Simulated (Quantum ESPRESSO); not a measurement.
# Sr3Ru2O7: parallel and opposed starts, part 2 of 3

Does Sr3Ru2O7 prefer parallel or opposed moments?

Quantum ESPRESSO 7.5; PBEsol with U = 2 eV on Ru d (ortho-atomic projectors); plane waves with GBRV 1.5 PBEsol potentials, no spin-orbit coupling.

So far, absolute magnetization (μB): step 2 (start 1: ferro ++) 4.08.

## (3) Start 2: antiferro +−

Input file pw.in:

```
&CONTROL
  calculation = 'scf'
  prefix = 'pwscf'
  outdir = './tmp'
  pseudo_dir = './pseudo'
  disk_io = 'nowf'
/
&SYSTEM
  ibrav = 0
  nat = 12
  ntyp = 4
  ecutwfc = 40
  ecutrho = 280
  nbnd = 68
  occupations = 'smearing'
  smearing = 'fd'
  degauss = 0.00367493
  nspin = 2
  starting_magnetization(1) = 0
  starting_magnetization(2) = 0.125
  starting_magnetization(3) = -0.125
  starting_magnetization(4) = 0
/
&ELECTRONS
  conv_thr = 2.4d-08
  electron_maxstep = 150
  mixing_beta = 0.3
/
ATOMIC_SPECIES
Sr     87.6200 sr_pbesol_v1.uspp.F.UPF
Ru1   101.0700 ru_pbesol_v1.2.uspp.F.UPF
Ru2   101.0700 ru_pbesol_v1.2.uspp.F.UPF
O      15.9990 o_pbesol_v1.2.uspp.F.UPF
CELL_PARAMETERS angstrom
  -1.9451500000    1.9451500000   10.2759950000
   1.9451500000   -1.9451500000   10.2759950000
   1.9451500000    1.9451500000  -10.2759950000
ATOMIC_POSITIONS crystal
Sr      0.5000000000    0.5000000000    0.0000000000
Sr      0.3144000000    0.3144000000    0.0000000000
Sr      0.6856000000    0.6856000000    0.0000000000
Ru1     0.0972000000    0.0972000000    0.0000000000
Ru2     0.9028000000    0.9028000000    0.0000000000
O       0.0000000000    0.0000000000    0.0000000000
O       0.1952000000    0.1952000000    0.0000000000
O       0.8048000000    0.8048000000    0.0000000000
O       0.5961000000    0.0961000000    0.5000000000
O       0.0961000000    0.5961000000    0.5000000000
O       0.4039000000    0.9039000000    0.5000000000
O       0.9039000000    0.4039000000    0.5000000000
K_POINTS automatic
8 8 8 0 0 0
HUBBARD {ortho-atomic}
U Ru1-4d 2.0000
U Ru2-4d 2.0000
```

The run is started by

```sh
> OMP_NUM_THREADS=1 mpirun -n 4 pw.x -nk 4 -in pw.in > pw.out
```

Output:

```text
[banner, memory and clock lines left out]
Program PWSCF v.7.5 starts

     Message from routine setup:
     using ibrav=0 with symmetry is DISCOURAGED, use correct ibrav instead

     bravais-lattice index     =            0
     lattice parameter (alat)  =      20.1026  a.u.
     unit-cell volume          =    1049.5102 (a.u.)^3
     number of atoms/cell      =           12
     number of atomic types    =            4
     number of electrons       =       104.00
     number of Kohn-Sham states=           68
     kinetic-energy cutoff     =      40.0000  Ry
     charge density cutoff     =     280.0000  Ry
     scf convergence threshold =      2.4E-08
     mixing beta               =       0.3000
     number of iterations used =            8  plain     mixing
     Exchange-correlation= SLA  PW   PSX  PSC
                           (   1   4  10   8   0   0   0)
     Hubbard projectors: ortho-atomic
     Hubbard parameters of DFT+U (Dudarev formulation) in eV:
     U(Ru1-4d) =  2.0000
     U(Ru2-4d) =  2.0000

     Internal variables: lda_plus_u =T, lda_plus_u_kind = 0

     Internal variables: orbital_resolved =F, hub_pot_fix =F, apply_U = F

     celldm(1)=  20.102573  celldm(2)=   0.000000  celldm(3)=   0.000000
     celldm(4)=   0.000000  celldm(5)=   0.000000  celldm(6)=   0.000000

     crystal axes: (cart. coord. in units of alat)
               a(1) = (  -0.182852   0.182852   0.965987 )
               a(2) = (   0.182852  -0.182852   0.965987 )
               a(3) = (   0.182852   0.182852  -0.965987 )

     reciprocal axes: (cart. coord. in units 2 pi/alat)
               b(1) = (  0.000000  2.734448  0.517606 )
               b(2) = (  2.734448  0.000000  0.517606 )
               b(3) = (  2.734448  2.734448  0.000000 )

     PseudoPot. # 1 for Sr read from file:
     sr_pbesol_v1.uspp.F.UPF
     Pseudo is Ultrasoft + core correction, Zval = 10.0

     PseudoPot. # 2 for Ru read from file:
     ru_pbesol_v1.2.uspp.F.UPF
     Pseudo is Ultrasoft + core correction, Zval = 16.0

     PseudoPot. # 3 for Ru read from file:
     ru_pbesol_v1.2.uspp.F.UPF
     Pseudo is Ultrasoft + core correction, Zval = 16.0

     PseudoPot. # 4 for O  read from file:
     o_pbesol_v1.2.uspp.F.UPF
     Pseudo is Ultrasoft + core correction, Zval =  6.0

     atomic species   valence    mass     pseudopotential
     Sr               10.00    87.62000     Sr( 1.00)
     Ru1              16.00   101.07000     Ru( 1.00)
     Ru2              16.00   101.07000     Ru( 1.00)
     O                 6.00    15.99900     O ( 1.00)

     Starting magnetic structure
     atomic species   magnetization
     Sr              0.000
     Ru1             0.125
     Ru2            -0.125
     O               0.000

      8 Sym. Ops. (no inversion) found

   Cartesian axes

     site n.     atom                  positions (alat units)
         1        Sr     tau(   1) = (   0.0000000   0.0000000   0.9659866  )
         2        Sr     tau(   2) = (  -0.0000000   0.0000000   0.6074124  )
         3        Sr     tau(   3) = (   0.0000000  -0.0000000   1.3245608  )
         4        Ru1    tau(   4) = (   0.0000000  -0.0000000   0.1877878  )
         5        Ru2    tau(   5) = (   0.0000000  -0.0000000   1.7441854  )
         6        O      tau(   6) = (   0.0000000   0.0000000   0.0000000  )
         7        O      tau(   7) = (  -0.0000000   0.0000000   0.3771212  )
         8        O      tau(   8) = (  -0.0000000   0.0000000   1.5548520  )
         9        O      tau(   9) = (   0.0000000   0.1828523   0.1856626  )
        10        O      tau(  10) = (   0.1828523   0.0000000   0.1856626  )
        11        O      tau(  11) = (   0.1828523  -0.0000000   0.7803240  )
        12        O      tau(  12) = (  -0.0000000   0.1828523   0.7803240  )

     number of k points=    59  Fermi-Dirac smearing, width (Ry)=  0.0037
                       cart. coord. in units 2pi/alat
        k(    1) = (   0.0000000   0.0000000   0.0000000), wk =   0.0019531
        k(    2) = (   0.3418060   0.3418060   0.0000000), wk =   0.0078125
        k(    3) = (   0.6836120   0.6836120   0.0000000), wk =   0.0078125
        k(    4) = (   1.0254180   1.0254180   0.0000000), wk =   0.0078125
        k(    5) = (  -1.3672241  -1.3672241   0.0000000), wk =   0.0039062
        [... 54 further k-points ...]

     Dense  grid:    83095 G-vectors     FFT dimensions: ( 108, 108, 108)

     Smooth grid:    35859 G-vectors     FFT dimensions: (  81,  81,  81)

     Check: negative core charge=   -0.000003
     Generating pointlists ...
     new r_m :   0.0950 (alat units)  1.9096 (a.u.) for type    1
     new r_m :   0.0754 (alat units)  1.5164 (a.u.) for type    2
     new r_m :   0.0754 (alat units)  1.5164 (a.u.) for type    3
     new r_m :   0.0754 (alat units)  1.5164 (a.u.) for type    4

     Initial potential from superposition of free atoms

     starting charge     101.9077, renormalised to     104.0000

     negative rho (up, down):  1.698E-01 1.698E-01

     STARTING HUBBARD OCCUPATIONS:

     =================== HUBBARD OCCUPATIONS ===================
     ------------------------ ATOM    4 ------------------------
     Tr[ns(  4)] (up, down, total) =   5.00000  1.00000  6.00000
     Atomic magnetic moment for atom   4 =   4.00000
     [... lines left out ...]
     ------------------------ ATOM    5 ------------------------
     Tr[ns(  5)] (up, down, total) =   1.00000  5.00000  6.00000
     Atomic magnetic moment for atom   5 =  -4.00000
     [... lines left out ...]
     Number of occupied Hubbard levels =   12.0000

     Atomic wfc used for Hubbard projectors are orthogonalized

     Starting wfcs are   93 randomized atomic wfcs

     Self-consistent Calculation

     iteration #  1     ecut=    40.00 Ry     beta= 0.30
     Davidson diagonalization with overlap
     ethr =  1.00E-02,  avg # of iterations =  2.0

     =================== HUBBARD OCCUPATIONS ===================
     ------------------------ ATOM    4 ------------------------
     Tr[ns(  4)] (up, down, total) =   3.61256  1.62300  5.23556
     Atomic magnetic moment for atom   4 =   1.98957
     [... lines left out ...]
     ------------------------ ATOM    5 ------------------------
     Tr[ns(  5)] (up, down, total) =   1.62303  3.61261  5.23564
     Atomic magnetic moment for atom   5 =  -1.98958
     [... lines left out ...]
     Number of occupied Hubbard levels =   10.4712

     negative rho (up, down):  1.704E-01 1.704E-01

     total energy              =    -824.05081042 Ry
     estimated scf accuracy    <       3.96784692 Ry

     total magnetization       =     0.00 Bohr mag/cell
     absolute magnetization    =     4.46 Bohr mag/cell

     iteration #  2     ecut=    40.00 Ry     beta= 0.30
     Davidson diagonalization with overlap
     ethr =  3.82E-03,  avg # of iterations =  2.0

     negative rho (up, down):  1.714E-01 1.714E-01

     total energy              =    -824.75251615 Ry
     estimated scf accuracy    <       0.27501037 Ry

     total magnetization       =    -0.00 Bohr mag/cell
     absolute magnetization    =     3.90 Bohr mag/cell

     [... further iterations left out ...]

     iteration # 14     ecut=    40.00 Ry     beta= 0.30
     Davidson diagonalization with overlap
     ethr =  1.69E-10,  avg # of iterations =  2.0

     negative rho (up, down):  1.758E-01 1.758E-01

     total energy              =    -824.77364586 Ry
     estimated scf accuracy    <       0.00000007 Ry

     total magnetization       =     0.00 Bohr mag/cell
     absolute magnetization    =     3.80 Bohr mag/cell

     iteration # 15     ecut=    40.00 Ry     beta= 0.30
     Davidson diagonalization with overlap
     ethr =  6.56E-11,  avg # of iterations =  2.1

     negative rho (up, down):  1.758E-01 1.758E-01

     Magnetic moment per site  (integrated on atomic sphere of radius R)
     atom   1 (R=0.095)  charge=  6.9986  magn= -0.0000
     atom   2 (R=0.095)  charge=  7.0167  magn= -0.0043
     atom   3 (R=0.095)  charge=  7.0167  magn=  0.0043
     atom   4 (R=0.075)  charge= 11.1386  magn=  1.0081
     atom   5 (R=0.075)  charge= 11.1386  magn= -1.0081
     atom   6 (R=0.075)  charge=  5.3537  magn=  0.0000
     atom   7 (R=0.075)  charge=  5.2859  magn=  0.0352
     atom   8 (R=0.075)  charge=  5.2859  magn= -0.0352
     atom   9 (R=0.075)  charge=  5.3849  magn=  0.1902
     atom  10 (R=0.075)  charge=  5.3849  magn=  0.1902
     atom  11 (R=0.075)  charge=  5.3849  magn= -0.1902
     atom  12 (R=0.075)  charge=  5.3849  magn= -0.1902

     End of self-consistent calculation

     =================== HUBBARD OCCUPATIONS ===================
     ------------------------ ATOM    4 ------------------------
     Tr[ns(  4)] (up, down, total) =   3.76630  2.43375  6.20005
     Atomic magnetic moment for atom   4 =   1.33255
     [... lines left out ...]
     ------------------------ ATOM    5 ------------------------
     Tr[ns(  5)] (up, down, total) =   2.43374  3.76628  6.20001
     Atomic magnetic moment for atom   5 =  -1.33254
     [... lines left out ...]
     Number of occupied Hubbard levels =   12.4001

     Number of k-points >= 100: set verbosity='high' to print the bands.

     the Fermi energy is    11.9706 ev

!    total energy              =    -824.77364589 Ry
     estimated scf accuracy    <          9.6E-09 Ry
     smearing contrib. (-TS)   =      -0.00239229 Ry
     internal energy E=F+TS    =    -824.77125360 Ry

     The total energy is F=E-TS. E is the sum of the following terms:
     one-electron contribution =    -328.60445316 Ry
     hartree contribution      =     223.11288790 Ry
     xc contribution           =    -156.77993888 Ry
     ewald contribution        =    -562.75672709 Ry
     Hubbard energy            =       0.25697763 Ry

     total magnetization       =     0.00 Bohr mag/cell
     absolute magnetization    =     3.80 Bohr mag/cell

     convergence has been achieved in  15 iterations
```

Run time: 21 min. Hardware: 4 MPI ranks of Arm Neoverse V2, shared host; peak memory 2.5 GiB.

Spin moment in the atom's sphere by atom:

```csv
atom,spin moment in the atom's sphere (μB)
Sr1,0.00
Sr2,0.00
Sr3,0.00
Ru4,1.01
Ru5,-1.01
O6,0.00
O7,0.04
O8,-0.04
O9,0.19
O10,0.19
O11,-0.19
O12,-0.19
```

This step gave:

```yaml
smearing_term_ts: 0.03255 eV
magnetization: 0 μB
absolute_magnetization: 3.799 μB
final_state: antiferromagnetic
```

Spin density in the ac plane of the conventional cell at fractional y = 0.000, with atoms of Sr and Ru and O within 0.2 Å of it.

Ten even steps from '0' (-0.37 e/Å³) to '9' (0.43 e/Å³), each cell a mean:
```
44444444444444
31244432344311
20244420344310
44444444444444
44444444444444
44444444444444
44444444444444
44444444444444
44444455444444
44445699754444
44444555544444
44444444444444
44444444444444
44444322344444
44444300134444
44444444444444
44444444444444
44444444444444
44444444444444
44444444444444
56544455444555
79754469544589
56654455544566
44444444444444
```
Columns run along a (3.9 Å), rows up along c (20.6 Å), edges of the conventional cell, whose origin can differ from the input's. Atoms in or near the plane, at fractional coordinates: Sr at (0.00, 0.50), Sr at (0.00, 0.31), Sr at (0.00, 0.69), Ru at (0.00, 0.10), Ru at (0.00, 0.90), O at (0.00, 0.00), O at (0.00, 0.20), O at (0.00, 0.80), O at (0.50, 0.60), O at (0.50, 0.10), O at (0.50, 0.40), O at (0.50, 0.90).

Valence density in the ac plane of the conventional cell at fractional y = 0.000, with atoms of Sr and Ru and O within 0.2 Å of it. It is the smooth field of the valence electrons, not physical close to the nuclei.

Values in e/Å³, 24 rows by 14 columns, each cell a mean:
```
3.3 2.3 1.0 0.3 0.1 0.1 0.1 0.1 0.1 0.1 0.2 0.5 1.4 2.8
4.0 3.7 1.7 0.6 0.5 1.1 2.1 2.6 1.7 0.8 0.5 0.9 2.5 4.1
2.5 6.5 3.5 0.9 0.9 2.2 4.5 5.2 3.5 1.5 0.8 1.6 5.2 5.6
1.4 1.1 0.6 0.3 0.2 0.2 0.3 0.3 0.3 0.2 0.2 0.4 0.8 1.3
5.8 4.1 1.6 0.5 0.2 0.1 0.0 0.0 0.1 0.1 0.2 0.8 2.4 5.1
1.4 1.0 0.5 0.2 0.1 0.0 0.0 0.0 0.0 0.1 0.1 0.3 0.6 1.2
1.5 1.3 0.7 0.3 0.1 0.0 0.0 0.0 0.0 0.1 0.1 0.4 1.0 1.4
0.0 2.1 2.2 0.9 0.2 0.1 0.0 0.0 0.1 0.1 0.4 1.4 2.5 1.2
1.2 1.0 0.6 0.3 0.2 0.4 0.6 0.7 0.5 0.3 0.2 0.4 0.7 1.1
0.1 0.1 0.1 0.2 0.8 2.5 5.3 6.1 4.2 1.6 0.5 0.2 0.1 0.1
0.4 0.3 0.2 0.2 0.3 0.6 1.2 1.4 1.0 0.5 0.2 0.2 0.2 0.3
0.7 2.0 1.9 0.7 0.2 0.1 0.1 0.1 0.1 0.1 0.3 1.2 2.1 1.5
1.4 1.9 1.5 0.5 0.2 0.1 0.1 0.1 0.1 0.1 0.3 0.9 1.8 1.8
0.2 0.2 0.1 0.2 0.4 1.1 2.2 2.6 1.7 0.7 0.3 0.1 0.1 0.2
0.1 0.1 0.1 0.2 0.7 2.2 4.7 5.3 3.7 1.4 0.4 0.2 0.1 0.1
1.6 1.5 0.9 0.4 0.2 0.2 0.3 0.3 0.3 0.2 0.2 0.6 1.2 1.6
0.1 2.1 2.2 0.8 0.2 0.1 0.0 0.0 0.1 0.1 0.4 1.4 2.5 1.3
1.0 0.8 0.4 0.2 0.1 0.0 0.0 0.0 0.0 0.0 0.1 0.3 0.6 0.9
2.5 1.7 0.7 0.3 0.1 0.1 0.0 0.0 0.0 0.1 0.2 0.4 1.1 2.1
5.1 3.6 1.4 0.4 0.2 0.1 0.1 0.0 0.1 0.1 0.2 0.7 2.2 4.5
2.1 1.5 0.8 0.3 0.3 0.4 0.6 0.7 0.5 0.3 0.3 0.5 1.1 1.9
2.6 7.3 3.9 1.0 1.0 2.5 5.1 6.0 4.1 1.7 0.8 1.7 5.8 6.2
2.9 2.3 1.0 0.4 0.4 0.7 1.2 1.4 1.0 0.5 0.3 0.6 1.5 2.7
4.5 3.2 1.3 0.4 0.1 0.1 0.1 0.1 0.1 0.1 0.2 0.7 2.0 4.0
```
Columns run along a (3.9 Å), rows up along c (20.6 Å), edges of the conventional cell, whose origin can differ from the input's. Atoms in or near the plane, at fractional coordinates: Sr at (0.00, 0.50), Sr at (0.00, 0.31), Sr at (0.00, 0.69), Ru at (0.00, 0.10), Ru at (0.00, 0.90), O at (0.00, 0.00), O at (0.00, 0.20), O at (0.00, 0.80), O at (0.50, 0.60), O at (0.50, 0.10), O at (0.50, 0.40), O at (0.50, 0.90).

## (4) Ranking

An order is kept where moments of 0.15 μB or more survive with the typed signs; meshes match where a doubled cell samples the same k points as the first cell.

Orders:

```csv
start,final state,typed order kept,energy over the lowest (meV a seeded atom),largest site moment (μB),net moment (μB a cell of the first run),mesh matched,CPU time (s)
ferro ++,ferromagnetic,yes,0,1.037,4.001,yes,4805
antiferro +-,antiferromagnetic,yes,61.07,1.008,0,yes,4978
```

## (5) The lowest state again, with its states saved

Input file pw.in:

```
&CONTROL
  calculation = 'scf'
  prefix = 'pwscf'
  outdir = './tmp'
  pseudo_dir = './pseudo'
  disk_io = 'low'
/
&SYSTEM
  ibrav = 0
  celldm(1) = 8
  nat = 12
  ntyp = 3
  ecutwfc = 40
  ecutrho = 280
  nbnd = 74
  occupations = 'smearing'
  smearing = 'fd'
  degauss = 0.00367493
  nspin = 2
  starting_magnetization(1) = 0
  starting_magnetization(2) = 0.125
  starting_magnetization(3) = 0
/
&ELECTRONS
  conv_thr = 2.4d-08
  electron_maxstep = 150
  mixing_beta = 0.3
/
ATOMIC_SPECIES
Sr     87.6200 sr_pbesol_v1.uspp.F.UPF
Ru    101.0700 ru_pbesol_v1.2.uspp.F.UPF
O      15.9990 o_pbesol_v1.2.uspp.F.UPF
CELL_PARAMETERS alat
  -0.4594750964145    0.4594750964145    2.4273520260030
   0.4594750964145   -0.4594750964145    2.4273520260030
   0.4594750964145    0.4594750964145   -2.4273520260030
ATOMIC_POSITIONS crystal
Sr      0.5000000000    0.5000000000    0.0000000000
Sr      0.3144000000    0.3144000000    0.0000000000
Sr      0.6856000000    0.6856000000    0.0000000000
Ru      0.0972000000    0.0972000000    0.0000000000
Ru      0.9028000000    0.9028000000    0.0000000000
O       0.0000000000    0.0000000000    0.0000000000
O       0.1952000000    0.1952000000    0.0000000000
O       0.8048000000    0.8048000000    0.0000000000
O       0.5961000000    0.0961000000    0.5000000000
O       0.0961000000    0.5961000000    0.5000000000
O       0.4039000000    0.9039000000    0.5000000000
O       0.9039000000    0.4039000000    0.5000000000
K_POINTS automatic
8 8 8 0 0 0
HUBBARD {ortho-atomic}
U Ru-4d 2.0000
```

Output:

```text
     [... lines left out ...]
Program PWSCF v.7.5 starts
     [... lines left out ...]
     number of atoms/cell      =           12
     [... lines left out ...]
     number of electrons       =       104.00
     number of Kohn-Sham states=           74
     kinetic-energy cutoff     =      40.0000  Ry
     charge density cutoff     =     280.0000  Ry
     scf convergence threshold =      2.4E-08
     [... lines left out ...]
     16 Sym. Ops., with inversion, found
     [... lines left out ...]
     number of k points=    59  Fermi-Dirac smearing, width (Ry)=  0.0037
     [... lines left out ...]
     iteration # 13     ecut=    40.00 Ry     beta= 0.30
     [... lines left out ...]
     Magnetic moment per site  (integrated on atomic sphere of radius R)
     atom   1 (R=0.239)  charge=  6.9988  magn=  0.0078
     atom   2 (R=0.239)  charge=  7.0170  magn=  0.0030
     atom   3 (R=0.239)  charge=  7.0170  magn=  0.0030
     atom   4 (R=0.190)  charge= 11.1396  magn=  1.0372
     atom   5 (R=0.190)  charge= 11.1396  magn=  1.0372
     atom   6 (R=0.190)  charge=  5.3402  magn=  0.1983
     atom   7 (R=0.190)  charge=  5.2839  magn=  0.0534
     atom   8 (R=0.190)  charge=  5.2839  magn=  0.0534
     atom   9 (R=0.190)  charge=  5.3874  magn=  0.1790
     atom  10 (R=0.190)  charge=  5.3874  magn=  0.1790
     atom  11 (R=0.190)  charge=  5.3874  magn=  0.1790
     atom  12 (R=0.190)  charge=  5.3874  magn=  0.1790
     [... lines left out ...]
     Tr[ns(  4)] (up, down, total) =   3.78356  2.41863  6.20219
     [... lines left out ...]
     Tr[ns(  5)] (up, down, total) =   3.78356  2.41863  6.20219
     [... lines left out ...]
     the Fermi energy is    12.0920 ev
!    total energy              =    -824.78262360 Ry
     estimated scf accuracy    <       0.00000002 Ry
     smearing contrib. (-TS)   =      -0.00181482 Ry
     [... lines left out ...]
     total magnetization       =     4.00 Bohr mag/cell
     absolute magnetization    =     4.08 Bohr mag/cell
     convergence has been achieved in  13 iterations
```

Wall time 20 min (4 MPI ranks); peak memory 2.6 GiB.

Read from the output:

```
smearing term TS       : 0.02469 eV
magnetization          : 4.001 μB
absolute magnetization : 4.078 μB
final state            : ferromagnetic
largest moment         : 1.037 μB
```

[end of part 2 of 3]

[Logs and program files are shortened in this print: banners, set-up blocks, solver, clock and traceback lines can be left out without a mark of their own.]

[Logs are printed without paths, hosts, clocks, repeated set-up lines and the standing remarks that a program may print on its own settings, such as how far it seeks lower states.]

[Hosts, paths, dates, database ids (printed as entryN), source tags and the programs' standing remarks are cut or masked in the printed files.]

[Where a cell is said to come from a database of computed structures, the database is the Materials Project.]
